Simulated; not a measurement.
**Zr/AlN/TaC: current against voltage**

Wanted: I(V) for Zr/AlN/TaC. The lower electrode is Zr hcp(0001), the upper one TaC rock salt(111); the barrier is AlN zinc blende(111) (whole bilayers). In the first transport cell, after relaxation, the nearest pair of electrode and barrier is Zr–N at 2.12 Å, along the normal, at the lower face and Ta–Al at 3.20 Å, at a slant, at the upper one. All share a net of side 3.111 Å, which strains the lower electrode by -3.7 %, the upper one by -1.8 % and the barrier by +0.0 %, against typed lattice constants near PBE's. The first steps treat the bulk electrodes alone.

Program: an electronic-structure code. Level of theory: PBE DFT, plane waves, PAW files, in the first sound run; inputs show where later runs differ. Results are calculated unless marked as measured.

Report form: the programs' logs are mostly left out.

**1. The structure**

Symmetry: P6_3/mmc, No. 194, hexagonal system. The conventional cell has a = 3.111 Å, b = 3.111 Å, c = 5.303 Å, α = 90.00°, β = 90.00°, γ = 120.00°. Nearest to Zr lie 12 Zr at 3.11 to 3.20 Å.

**2. The strained electrode, 2 atoms, electrode Zr hcp(0001)**

The electrode is held to the junction's net and relaxed along the normal; its spacing is used for the ideal lead layers.

The input, input.yaml:

```yaml
crystal:
  lattice:
    - [3.111, 0.0, 0.0]
    - [-1.5555, 2.6942050312, 0.0]
    - [0.0, 0.0, 5.3033315789]
  atoms:
    - { symbol: Zr, position: [0.0, 0.0, 0.0] }
    - { symbol: Zr, position: [0.3333333333, 0.6666666667, 0.5] }
kpoints:
  mp_grid: { grid: [12, 12, 6] }
scf:
  occupations: { method: fermi_dirac, width: 0.1 }
  max_iter: 150
hamiltonian:
  xc: pbe
relax:
  f_tol: 0.01
  max_steps: 40
  cell: { fix: [a, b, angles] }
```

The run is started by

```sh
dft run input.yaml --threads 4 --pin off --max-ram 16384MiB --backend cpu --events-out ev --progress --plain --runs-dir out
```

Wall time 2.7 s (4 threads of Arm Neoverse V1, shared host); peak memory 0.37 GiB.

Relaxation path:

```
step  energy less that of the first step (eV)  largest force component (eV/Å)  pressure (GPa)  volume (Å³)
   1                                   0.0000                          0.0000            4.84        44.45
   2                                  -0.0023                          0.0000            3.01        45.20
   3                                  -0.0028                          0.0000            3.50        44.99
  4*                                  -0.0029                          0.0000            3.50        44.99
```

Relaxation steps marked * repeat the geometry before them on a plane-wave basis chosen anew for their cell, so energy and pressure can jump there.

Forces are held to the 24 operations that the run works with; a distortion that breaks them can't arise in this run.

```
conventional cell, symmetrised  before  after  change
                         a (Å)   3.111  3.111  +0.0 %
                         b (Å)   3.111  3.111  +0.0 %
                         c (Å)   5.303  5.368  +1.2 %
              volume (Å³/atom)   22.23  22.50  +1.2 %
```

Final coordinates:

```xyz
2
Lattice="3.1110 0.0000 0.0000 -1.5555 2.6942 0.0000 0.0000 0.0000 5.3680" Properties=species:S:1:pos:R:3 pbc="T T T"
Zr    0.0000    0.0000    0.0000
Zr    0.0000    1.7961    2.6840
```

This step gave:

```
free energy  : -8367.6436 eV
Fermi energy : 14.50 eV
pressure     : 3.504 GPa
```

**3. Layer spacing of the electrode, 6 atoms, electrode TaC rock salt(111)**

System of this step: TaC. Symmetry: R-3m, No. 166, trigonal system. Conventional cell: a = 3.111 Å, b = 3.111 Å, c = 7.857 Å, α = 90.00°, β = 90.00°, γ = 120.00°. Nearest to Ta lie 6 C at 2.22 Å. Nearest to C lie 6 Ta at 2.22 Å. Farther neighbours are not listed.

input.yaml, the sections that differ from step 2:

```yaml
crystal:
  lattice:
    - [3.111, 0.0, 0.0]
    - [-1.5555, 2.6942050312, 0.0]
    - [0.0, 0.0, 7.8570451376]
  atoms:
    - { symbol: Ta, position: [0.0, 0.0, 0.0] }
    - { symbol: C, position: [0.3333333333, 0.6666666667, 0.1666666667] }
    - { symbol: Ta, position: [0.6666666667, 0.3333333333, 0.3333333333] }
    - { symbol: C, position: [0.0, 0.0, 0.5] }
    - { symbol: Ta, position: [0.3333333333, 0.6666666667, 0.6666666667] }
    - { symbol: C, position: [0.6666666667, 0.3333333333, 0.8333333333] }
kpoints:
  mp_grid: { grid: [12, 12, 4] }
# scf, hamiltonian, relax: as in step 2
```

Elapsed: 5.7 s, on 4 threads; peak memory 0.44 GiB.

The steps of the relaxation:

```
step  energy less that of the first step (eV)  largest force component (eV/Å)  pressure (GPa)  volume (Å³)
   1                                   0.0000                          0.0000            7.15        65.86
   2                                  -0.0003                          0.0000            7.94        65.71
   3                                  -0.0003                          0.0000            7.55        65.78
  4*                                  -0.0001                          0.0000            7.54        65.78
```

Relaxation steps marked * repeat the geometry before them on a plane-wave basis chosen anew for their cell, so energy and pressure can jump there.

Forces are held to the 36 operations that the run works with; a distortion that breaks them can't arise in this run.

| conventional cell, symmetrised | before | after | change |
| --- | --- | --- | --- |
| a (Å) | 3.111 | 3.111 | +0.0 % |
| b (Å) | 3.111 | 3.111 | +0.0 % |
| c (Å) | 7.857 | 7.848 | -0.1 % |
| volume (Å³/atom) | 10.98 | 10.96 | -0.1 % |

Final coordinates:

```xyz
6
Lattice="3.1110 0.0000 0.0000 -1.5555 2.6942 0.0000 0.0000 0.0000 7.8482" Properties=species:S:1:pos:R:3 pbc="T T T"
Ta    0.0000    0.0000    0.0000
C     0.0000    1.7961    1.3080
Ta    1.5555    0.8981    2.6161
C     0.0000    0.0000    3.9241
Ta    0.0000    1.7961    5.2321
C     1.5555    0.8981    6.5402
```

This step gave:

```yaml
free_energy: -30553.1140 eV
fermi_energy: 20.19 eV
pressure: 7.544 GPa
```

**4. Relaxation**

System of this step: Zr/AlN/TaC. The cell holds 14 atoms: 4 Zr, 3 N, 3 Al, 2 Ta and 2 C. Its edges and angles: a = 3.111 Å, b = 3.111 Å, c = 38.462 Å, α = 90.0°, β = 90.0°, γ = 120.0°. Vacuum lies along c.

Tunnelling depends exponentially on distance, so the interfaces are relaxed first. A short slab in vacuum serves: only the barrier and the layers next to it are taken over, and later cells can add or drop layers in the barrier's middle. The dipole correction removes the field that unlike faces would set up across the vacuum.

The input, input.yaml:

```yaml
crystal:
  lattice:
    - [3.111, 0.0, 0.0]
    - [-1.5555, 2.6942050312, 0.0]
    - [0.0, 0.0, 38.462397452]
  atoms:
    - { symbol: Zr, position: [0.0, 0.0, 0.2079953547] }
    - { symbol: Zr, position: [0.33333333, 0.66666667, 0.2769371255] }
    - { symbol: Zr, position: [0.0, 0.0, 0.3458788963] }
    - { symbol: Zr, position: [0.33333333, 0.66666667, 0.4148206671] }
    - { symbol: "N", position: [0.33333333, 0.66666667, 0.4800792096] }
    - { symbol: Al, position: [0.66666667, 0.33333333, 0.496592061] }
    - { symbol: "N", position: [0.66666667, 0.33333333, 0.5461306151] }
    - { symbol: Al, position: [0.0, 0.0, 0.5626434664] }
    - { symbol: "N", position: [0.0, 0.0, 0.6121820205] }
    - { symbol: Al, position: [0.33333333, 0.66666667, 0.6286948719] }
    - { symbol: Ta, position: [0.66666667, 0.33333333, 0.6898653397] }
    - { symbol: C, position: [0.0, 0.0, 0.7239117749] }
    - { symbol: Ta, position: [0.33333333, 0.66666667, 0.7579582101] }
    - { symbol: C, position: [0.66666667, 0.33333333, 0.7920046453] }
kpoints:
  mp_grid: { grid: [8, 8, 1] }
scf:
  occupations: { method: fermi_dirac, width: 0.1 }
  max_iter: 150
hamiltonian:
  xc: pbe
efield:
  axis: 3
  dipole_correction: true
relax:
  f_tol: 0.04
  max_steps: 60
output:
  forces: true
```

Run time: 33 s. Hardware: 4 threads; peak memory 0.88 GiB.

The steps of the relaxation:

```csv
step,energy less that of the first step (eV),largest force component (eV/Å)
1,0.0000,3.1000
2,-1.1348,1.7618
3,-1.3031,1.2333
4,-1.3723,0.3029
5,-1.3765,0.2257
6,-1.3799,0.1078
7,-1.3802,0.0304
8,-1.3802,0.0303
```

The run keeps the 6 symmetry operations that it works with, so distortions that break them were not tested.

The atoms that moved most (Å):

```
atom     dx     dy      dz  length
 Zr4  0.000  0.000   0.254   0.254
Ta13  0.000  0.000   0.222   0.222
Ta11  0.000  0.000   0.209   0.209
  N7  0.000  0.000  -0.153   0.153
  N9  0.000  0.000  -0.150   0.150
 Al6  0.000  0.000  -0.146   0.146
 Al8  0.000  0.000  -0.143   0.143
  N5  0.000  0.000  -0.139   0.139
```

This step gave:

* free energy: -39871.2525 eV
* Fermi energy: 6.298 eV

The largest force component on a free atom ends at 0.030 eV/Å. At one or more of this run's solves the program warned of density in the dipole ramp over its bound, where dipole, forces and levels can be off.

(Part 1 of 3 ends here.)

[Logs are printed without paths, hosts, clocks, repeated set-up lines and the standing remarks that a program may print on its own settings, such as how far it seeks lower states.]

[Hosts, paths, dates, database ids (printed as entryN), source tags and the programs' standing remarks are cut or masked in the printed files.]
